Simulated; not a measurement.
# SiC/AlN/ZrB2: a contact from a semiconductor to a metal, part 3 of 5

Aim: where the metal's Fermi level sits in the semiconductor's gap in SiC/AlN/ZrB2, and what the stack passes. The semiconductor is SiC zinc blende(111), undoped, with its far face capped by hydrogen, and the metal is ZrB2 AlB2(0001), with AlN wurtzite(0001) between them (whole bilayers). After relaxation the nearest pair at the metal is Zr–Al at 3.10 Å, at a slant. The common net has a side of 3.097 Å, which strains the semiconductor by +0.0 %, the layer between by -1.1 % and the metal by -2.6 %, against typed lattice constants near PBE's. The first steps treat the bulk crystals alone.

PBE DFT, plane waves, PAW files (the session's first sound run).

So far. Step 4 (Relaxation): The largest force component on a free atom ends at 0.0046 eV/Å. At one or more of this run's solves the program warned of density in the dipole ramp over its bound, where dipole, forces and levels can be off.

## 5. T(E) from the semiconductor into the metal, atomic planes in the barrier 4, gap between the electrodes 7.59 Å

This step: PBE DFT, plane waves, PAW files; ballistic transmission by layer matching between semi-infinite leads.

System of this step: SiC/AlN/ZrB2. The cell holds 37 atoms: 7 C, 7 Si, 2 N, 2 Al, 6 Zr, 12 B and 1 H. Its edges and angles: a = 3.097 Å, b = 3.097 Å, c = 58.161 Å, α = 90.0°, β = 90.0°, γ = 120.0°. Regions: left electrode, 14 atoms (7 C and 7 Si); barrier, 4 atoms (2 N and 2 Al); right electrode, 18 atoms (6 Zr and 12 B). Vacuum lies along c.

The semiconductor is one lead and the metal the other. The lead's open channels mark its band edges against the Fermi level.

Input file input.yaml:

```yaml
crystal:
  lattice:
    - [3.097, 0.0, 0.0]
    - [-1.5485, 2.6820806755, 0.0]
    - [0.0, 0.0, 58.1614499284]
  atoms:
    - { symbol: C, position: [0.66666667, 0.33333333, 0.1392675047] }
    - { symbol: Si, position: [0.0, 0.0, 0.1501356886] }
    - { symbol: C, position: [0.0, 0.0, 0.1827442824] }
    - { symbol: Si, position: [0.33333333, 0.66666667, 0.1936124663] }
    - { symbol: C, position: [0.33333333, 0.66666667, 0.2262210601] }
    - { symbol: Si, position: [0.66666667, 0.33333333, 0.2370892441] }
    - { symbol: C, position: [0.66666667, 0.33333333, 0.2696978379] }
    - { symbol: Si, position: [0.0, 0.0, 0.2805660218] }
    - { symbol: C, position: [0.0, 0.0, 0.3131746156] }
    - { symbol: Si, position: [0.33333333, 0.66666667, 0.3240427995] }
    - { symbol: C, position: [0.33333333, 0.66666667, 0.3566513933] }
    - { symbol: Si, position: [0.66666667, 0.33333333, 0.3675195772] }
    - { symbol: C, position: [0.66666667, 0.33333333, 0.4004045962] }
    - { symbol: Si, position: [0.0, 0.0, 0.4104687091] }
    - { symbol: "N", position: [0.0, 0.0, 0.4416363252] }
    - { symbol: Al, position: [0.33333333, 0.66666667, 0.4532834535] }
    - { symbol: "N", position: [0.33333333, 0.66666667, 0.4853664364] }
    - { symbol: Al, position: [0.0, 0.0, 0.497487211] }
    - { symbol: Zr, position: [0.33333333, 0.66666667, 0.5410124487] }
    - { symbol: B, position: [0.66666667, 0.33333333, 0.5709465643] }
    - { symbol: B, position: [0.0, 0.0, 0.5710064193] }
    - { symbol: Zr, position: [0.33333333, 0.66666667, 0.6019291462] }
    - { symbol: B, position: [0.66666667, 0.33333333, 0.632786504] }
    - { symbol: B, position: [0.0, 0.0, 0.632786504] }
    - { symbol: Zr, position: [0.33333333, 0.66666667, 0.6636438618] }
    - { symbol: B, position: [0.66666667, 0.33333333, 0.6945012196] }
    - { symbol: B, position: [0.0, 0.0, 0.6945012196] }
    - { symbol: Zr, position: [0.33333333, 0.66666667, 0.7253585774] }
    - { symbol: B, position: [0.66666667, 0.33333333, 0.7562159352] }
    - { symbol: B, position: [0.0, 0.0, 0.7562159352] }
    - { symbol: Zr, position: [0.33333333, 0.66666667, 0.787073293] }
    - { symbol: B, position: [0.66666667, 0.33333333, 0.8179306507] }
    - { symbol: B, position: [0.0, 0.0, 0.8179306507] }
    - { symbol: Zr, position: [0.33333333, 0.66666667, 0.8487880085] }
    - { symbol: B, position: [0.66666667, 0.33333333, 0.8796453663] }
    - { symbol: B, position: [0.0, 0.0, 0.8796453663] }
    - { symbol: H, position: [0.66666667, 0.33333333, 0.1203546337] }
kpoints:
  mp_grid: { grid: [12, 12, 1] }
scf:
  occupations: { method: fermi_dirac, width: 0.1 }
  max_iter: 150
hamiltonian:
  xc: pbe
efield:
  axis: 3
  dipole_correction: true
output:
  transmission:
    kmesh: [18, 18]
    e_range: [-2.5, 2.5]
    de: 0.05
    leads: [[5, 7], [27, 30]]
  dos: { projected: true, e_range: [-6, 5], de: 0.05 }
  write_potential: true
  write_density: true
  volumetric_format: npy
  elf: true
```

On the command line:

```bash
$ dft run input.yaml --threads 4 --pin off --max-ram 10240MiB --backend cpu --events-out ev --progress --plain --runs-dir out
```

Numbers of over 12 decimals in the logs are rounded to 6 here.

What it wrote:

```text
[...]
Crystal: 37 atoms, lattice volume = 483.112 Å³
Basis set: ecut = 420 eV, 9375 PW (Γ)
Bands: 128, of which v1, the nominal top of the filled ones, is band 91 counted from 1 (90 counted from 0)
Symmetry: 6 space group operations
[...]
k-points: 19 of 144 (time reversal used)
[...]
SCF iter   1: F=—  HF=-35063.836582 eV  |F-HF|=—  |Δ(HF+E_count)|=         —  Δρ=1.20e-2  dr2=1.65e2  ethr=1.77e-3  p=-0.075 e·Å  D=-2.82e-2 V/Å  ΔV_dip=1.64 eV  dr2_dipole=2.50e2  V_vac-E_F(+/−)=5.82/4.15 eV  ⟨swp⟩=8.9  Hψ=13132  notcnv=0  defer=244
[...]
SCF iter  15: F=-35062.833380 eV  HF=-35062.833380 eV  |F-HF|=5.22e-8  |Δ(HF+E_count)|=   2.37e-8  Δρ=1.84e-6  dr2=8.05e-8  ethr=5.52e-11  p=-0.158 e·Å  D=-5.91e-2 V/Å  ΔV_dip=3.44 eV  dr2_dipole=4.67e-10  V_vac-E_F(+/−)=6.17/2.73 eV  ⟨swp⟩=5.0  Hψ=4867  notcnv=0
[...]
SCF 1 converged in 15 iterations: F = -35062.833380 eV  dr2 = 8.05e-8
[...]
transmission: 178 of 1776 steps passed
transmission: 358 of 1776 steps passed
[...]
transmission: 1776 of 1776 steps passed
WARN: The output density's exchange-correlation potential varies sharply where the density is thin. Do not read a vacuum level from v_tot or v_xc, or from such a field of the output density. On a cell that repeats whose density bears no net charge and no dipole along the vacuum's axis use v_es (v_loc + v_h of the components); under efield.dipole_correction with no amplitude use v_es + v_field, which holds any externa [...]
SCF converged after 15 iterations
Free energy (F): -35062.833380 eV
[...]
Internal energy: -35062.695750 eV  (E = F + TS)
E sigma→0 (E₀):  -35062.764565 eV
Entropy (-TS):   -0.137630 eV (-3.720 meV/atom)
Fermi energy:    9.121742 eV
Dipole field:    D = -0.059116 V/Å  (p = -0.157830 e·Å, saw-weighted, corrected)
Work function:   Φ+ = 6.1710 eV (in doubt: plateau slope 1.4e-2 eV/Å)   Φ− = 2.7342 eV
[...]
--- Band table (eV; the first three rows and the last of 19) ---
  k-point 0: bands = [... 87 lower, 9.3652, 9.5155, 10.1204, 10.1204, 10.1308, 10.3205, 10.3205, 10.4589, ... 33 higher]
  k-point 1: bands = [... 87 lower, 9.0613, 9.3487, 9.7208, 9.9329, 10.2399, 10.3505, 10.4456, 10.5558, ... 33 higher]
  k-point 2: bands = [... 87 lower, 8.6220, 8.6510, 8.9270, 9.4310, 10.1470, 10.5543, 10.6319, 10.8599, ... 33 higher]
  k-point 18: bands = [... 87 lower, 6.8089, 8.1174, 8.8202, 9.4105, 9.4105, 11.0687, 11.0732, 11.1463, ... 33 higher]
--- Transmission ---
  basis      : 73 plane waves across, 48 finite elements along
  points     : 37, standing for a mesh of 18 x 18
  energies   : 101 from -2.500000 to 2.500000 eV about the Fermi level, 0.050000 eV apart; the leads are filled to 0.000000 eV, and channels, transmission and decay are at 0.000000 eV
  crystal 0  : C1Si1, at the sites [5, 7], period 2.5287 Å, over 15.17 Å; its Hamiltonian steps by up to 124.8 meV: too much for a lead, lay more layers or, if its atoms are ordered, name the step of that order
    offset         : up to 0.0000 Å between an atom of the period and one for which it stands
    channels       : 2.777778e-2 a spin
    conductance    : none, the energies end too early or step too widely for 300 K: set another output.transmission.e_range or a lower de, or, where they end at an eighth of basis.ecutwfc, a higher one
    slowest decay  : 0.0642 /Å at (0.4444, 0.0556)
  crystal 1  : Zr1B2, at the sites [27, 30], period 3.5894 Å, over 20.34 Å; its Hamiltonian steps by up to 136.2 meV: too much for a lead, lay more layers or, if its atoms are ordered, name the step of that order
[...]
channels       : 2.067901e-1 a spin
[...]
slowest decay  : 0.0153 /Å at (0.2222, 0.2222)
  junction   : crystal 0 to crystal 1, 16.95 to 40.59 Å
    transmission   : 0.000000e0 a spin
[...]
```

Run time: 2.5 min. Hardware: 4 threads of Arm Neoverse V2, shared host; peak memory 2.4 GiB; 9.9 min of CPU time.

This step gave:

```yaml
free_energy: -35062.8334 eV
fermi_energy: 9.122 eV
level_to_which_the_leads_are_filled: 0 eV from the Fermi level
transmission_at_the_fermi_level_a_spin_zone_mean: 0
channels_of_the_lower_lead: 0.02778
channels_of_the_upper_lead: 0.2068
potential_step_in_the_lower_lead: 124.8 meV
potential_step_in_the_upper_lead: 136.2 meV
```

One spin. Transmission, zone mean against energy, zero at the Fermi level:

energy (eV), transmission, zone mean and a bar:
```
    -2.50      0.001 
    -2.35      0.003 #
    -2.25      0.004 #
    -2.10      0.004 #
    -1.95      0.003 #
    -1.80      0.003 #
    -1.70      0.002 #
    -1.55      0.000 
    -1.40      0.000 
    -1.30      0.000 
    -1.15      0.000 
    -1.00      0.000 
    -0.90      0.000 
    -0.75      0.000 
    -0.60      0.000 
    -0.45      0.000 
    -0.35      0.000 
    -0.20      0.000 
    -0.05      0.000 
     0.00      0.000 
     0.05      0.000 
     0.20      0.000 
     0.35      0.000 
     0.45      0.000 
     0.60      0.000 
     0.75      0.000 
     0.90      0.000 
     1.00      0.000 
     1.15      0.001 
     1.30      0.002 #
     1.40      0.004 #
     1.55      0.035 ##########
     1.60      0.078 #######################
     1.70      0.053 ###############
     1.80      0.043 #############
     1.95      0.048 ##############
     2.10      0.050 ##############
     2.25      0.056 ################
     2.35      0.079 #######################
     2.40      0.104 ##############################
     2.50      0.100 #############################
```

One spin. The open channels, zone mean by energy, zero at the Fermi level:

```csv
energy (eV),lower lead,upper lead
-2.400,0.769,0.790
-2.200,0.620,1
-2.000,0.435,0.963
-1.800,0.287,0.870
-1.600,0.0648,0.75
-1.400,0,0.787
-1.200,0,0.639
-1.000,0,0.472
-0.800,0,0.546
-0.600,0,0.355
-0.400,0,0.225
-0.200,0,0.299
0.000,0.0278,0.207
0.200,0.0648,0.318
0.400,0.120,0.522
0.600,0.176,0.633
0.800,0.213,0.762
1.000,0.306,0.849
1.200,0.343,1.09
1.400,0.361,1.22
1.600,0.472,1.40
1.800,0.565,1.52
2.000,0.602,1.60
2.200,0.639,1.60
2.400,0.843,1.63
```

Projected DOS an atom over height of the atomic layer and energy from the Fermi level. Layers: H C Si C Si C Si C Si C Si C Si C Si N Al N Al Zr B2 Zr B2 Zr B2 Zr B2 Zr B2 Zr B2; projections on atoms miss part of the total, and the computed bands can run out at the top of the range; a column is the mean of 2 neighbouring layers, the last of those left over.

Values in states/eV, 22 rows by 16 columns, each cell a mean:
```
0.17 0.35 0.27 0.24 0.24 0.22 0.24 0.22 0.20 0.75 0.83 0.80 0.85 0.84 0.68 0.16
0.16 0.29 0.25 0.28 0.28 0.29 0.26 0.20 0.19 0.76 0.77 0.67 0.73 0.67 0.62 0.16
0.18 0.34 0.30 0.28 0.29 0.30 0.40 0.38 0.32 0.62 0.54 0.61 0.56 0.62 0.66 0.20
0.19 0.28 0.36 0.39 0.38 0.34 0.31 0.32 0.32 0.63 0.55 0.55 0.56 0.46 0.55 0.19
0.14 0.15 0.14 0.15 0.16 0.20 0.27 0.28 0.26 0.54 0.57 0.59 0.59 0.63 0.47 0.18
0.11 0.13 0.17 0.16 0.16 0.17 0.18 0.20 0.15 0.45 0.38 0.44 0.39 0.46 0.36 0.12
0.03 0.10 0.12 0.10 0.12 0.15 0.15 0.18 0.17 0.78 0.45 0.45 0.48 0.47 0.36 0.13
0.01 0.04 0.07 0.07 0.08 0.09 0.10 0.11 0.09 0.56 0.38 0.42 0.45 0.33 0.24 0.09
0.01 0.03 0.06 0.06 0.05 0.05 0.07 0.09 0.05 0.33 0.18 0.21 0.18 0.14 0.14 0.07
0.00 0.00 0.01 0.02 0.03 0.05 0.07 0.06 0.02 0.12 0.08 0.08 0.10 0.11 0.25 0.32
0.00 0.00 0.00 0.00 0.00 0.01 0.01 0.01 0.03 0.37 0.14 0.13 0.12 0.17 0.44 0.88
0.00 0.00 0.00 0.00 0.00 0.00 0.00 0.01 0.11 0.89 0.30 0.19 0.18 0.19 0.19 0.39
0.02 0.01 0.00 0.00 0.00 0.00 0.00 0.01 0.10 0.52 0.33 0.31 0.33 0.36 0.32 0.62
0.17 0.12 0.11 0.10 0.06 0.02 0.01 0.01 0.12 0.71 0.52 0.49 0.48 0.45 0.32 0.17
0.25 0.30 0.34 0.34 0.29 0.18 0.06 0.01 0.04 0.38 0.61 0.66 0.62 0.65 0.86 0.58
0.34 0.52 0.56 0.52 0.48 0.39 0.19 0.07 0.32 0.20 0.45 0.48 0.52 0.49 0.54 0.39
0.35 0.57 0.53 0.47 0.55 0.56 0.44 0.18 0.60 0.30 0.67 0.67 0.64 0.73 0.55 0.33
0.32 0.65 0.49 0.57 0.52 0.57 0.60 0.30 0.55 0.27 0.58 0.59 0.62 0.52 0.41 0.28
0.32 0.59 0.51 0.55 0.53 0.50 0.58 0.63 0.61 0.21 0.40 0.40 0.38 0.39 0.36 0.15
0.31 0.48 0.53 0.50 0.54 0.53 0.56 0.69 0.70 0.23 0.32 0.34 0.36 0.34 0.33 0.21
0.35 0.37 0.42 0.38 0.40 0.47 0.49 0.71 0.50 0.18 0.25 0.25 0.25 0.25 0.24 0.22
0.40 0.33 0.35 0.38 0.40 0.38 0.44 0.66 0.40 0.20 0.20 0.21 0.21 0.22 0.24 0.36
```
Columns: height of the atomic layer (Å) from 7.55 to 51.2 (not evenly spaced); rows upwards: energy from the Fermi level (eV) from -6 to 5.

ELF in the ca plane at fractional y = 0.000, with atoms of Si and C and N and Al and B within 0.2 Å of it. It is the smooth field of the valence electrons, not physical close to the nuclei.

Ten even steps from '0' (0.02) to '9' (0.93), each cell a mean:
```
28973575100011001332148855861011000499743466
35778984112343212577435789851134421487421136
42357874235787323678632367631357763343122214
30013433357998534577620012112467763221135412
41135653357998434578621134312467763232124313
43568984124675313588633578841246652465211125
27876785100122102454237878851013200498532246
38961374100000001212249822761000000499854566
```
Columns run along c (16.0 Å, from fractional 0.29 to 0.56 of the cell), rows up along a (3.1 Å). Atoms in or near the plane, at fractional coordinates: C at (0.31, 0.00), Si at (0.41, 0.00), N at (0.44, 0.00), Al at (0.50, 0.00).

Valence density in the ca plane at fractional y = 0.000, with atoms of Si and C and N and Al and B within 0.2 Å of it. It is the smooth field of the valence electrons, not physical close to the nuclei.

Values in e/Å³, 5 rows by 16 columns, each cell a mean:
```
1.3 0.3 0.1 0.1 0.1 0.3 0.4 2.0 1.0 0.1 0.2 0.2 0.2 0.2 0.4 0.6
0.5 0.2 0.3 0.4 0.2 0.5 0.3 0.4 0.3 0.2 0.4 0.2 0.2 0.5 0.4 0.5
0.3 0.2 0.5 0.6 0.2 0.5 0.2 0.2 0.2 0.2 0.4 0.2 0.2 0.7 0.4 0.4
0.7 0.2 0.2 0.3 0.2 0.4 0.3 0.7 0.4 0.2 0.3 0.2 0.2 0.3 0.4 0.5
1.5 0.3 0.1 0.1 0.1 0.2 0.4 2.5 1.3 0.1 0.1 0.1 0.2 0.2 0.5 0.6
```
Columns run along c (16.0 Å, from fractional 0.31 to 0.59 of the cell), rows up along a (3.1 Å). Atoms in or near the plane, at fractional coordinates: C at (0.31, 0.00), Si at (0.41, 0.00), N at (0.44, 0.00), Al at (0.50, 0.00), B at (0.57, 0.00).

Electrostatic potential energy in the ca plane at fractional y = 0.000, with atoms of Si and C and N and Al and B within 0.2 Å of it. With pseudopotentials it is smooth inside the atoms' cores, unlike the true potential.

Ten even steps from '0' (-42 eV) to '9' (10 eV), each cell a mean:
```
05610289998678779999999610499999950059999984
58976899999766689999899876899889987789988998
89999888999988999987789999998778999999877899
99998778999999999986678999987667899998766789
99998878999999999987678999997667899998766789
78998889999877899998889988998888998899888899
27842599999767679999999733699999973379999996
05500189998688769999999400389999940048999983
```
Columns run along c (16.0 Å, from fractional 0.42 to 0.69 of the cell; values clipped at the 3rd and 97th percentile), rows up along a (3.1 Å). Atoms in or near the plane, at fractional coordinates: N at (0.44, 0.00), Al at (0.50, 0.00), B at (0.57, 0.00), B at (0.63, 0.00).

The semiconductor's channels close between -1.55 and -0.15 eV. In the worse lead the potential repeats within 136 meV, which the program flags as too much for a lead, so the metal lead, which has this step, is on the short side. At one or more of this run's solves the program warned of density in the dipole ramp over its bound, where dipole, forces and levels can be off.

(Part 3 of 5 ends here.)

[Logs are printed without paths, hosts, clocks, repeated set-up lines and the standing remarks that a program may print on its own settings, such as how far it seeks lower states.]

[Hosts, paths, dates, database ids (printed as entryN), source tags and the programs' standing remarks are cut or masked in the printed files.]
